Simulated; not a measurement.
Entries from a set of simulations; values are calculated unless marked as measured.

## Na2Zr (built on the sites of a database entry of ZrAg2): phonons and vibrational spectra

It takes space group I4/mmm (No. 139, tetragonal). The conventional cell has a = 2.963 Å, b = 2.963 Å, c = 18.359 Å, α = 90.00°, β = 90.00°, γ = 90.00°. Nearest to Zr lie 4 Zr at 2.96 Å. Nearest to Na lie 4 Na at 2.96 Å. Farther neighbours are not listed.

```
Zr Na
1.0
    -1.48174    1.48174    9.17962
     1.48174   -1.48174    9.17962
     1.48174    1.48174   -9.17962
Zr Na
1 2
Cartesian
  0.0000 0.0000 0.0000
  0.0000 0.0000 12.0878
  0.0000 0.0000 6.2714
```

| Item | Value |
| --- | --- |
| method | DFT PBEsol, scalar-relativistic, plane waves, PAW |
| program | unnamed code |
| settings of one run | cutoff 420 eV, 16×16×16 k-mesh, Methfessel-Paxton occupations, smearing width 0.15 eV |
| cost | 4 runs, 4.6 min in all on 8 threads of Arm Neoverse V2, shared host (the runs of this entry) |
| notes | The structure was built from a prototype and need not be the compound’s stable phase. With no gap, or one that is small against the smearing, the frequencies hang on the k mesh and the smearing, most of all near Kohn anomalies. The starting cell was built on a prototype and not taken from a measurement, so the phase need not exist. These are harmonic frequencies at zero temperature: anharmonic shifts, linewidths and thermal expansion are left out. |
| space group after relaxation (within 0.01 Å) | I4/mmm |
| volume per atom | 26.9 Å³ |
| electronic character | no gap on this mesh |
| highest optical mode at the zone centre (no LO-TO term) | 145 cm⁻¹ |
| lowest optical zone-centre mode | 65.7 cm⁻¹ |
| imaginary modes at Γ (the only wavevector solved) | none |

The structure is stable against zone-centre distortions, since no mode there is imaginary; other wavevectors were not solved, so zone-boundary instabilities are untested. The optical modes at Γ span 66 to 145 cm⁻¹.

[Logs are printed without paths, hosts, clocks, repeated set-up lines and the standing remarks that a program may print on its own settings, such as how far it seeks lower states.]

[Hosts, paths, dates, database ids (printed as entryN), source tags and the programs' standing remarks are cut or masked in the printed files.]
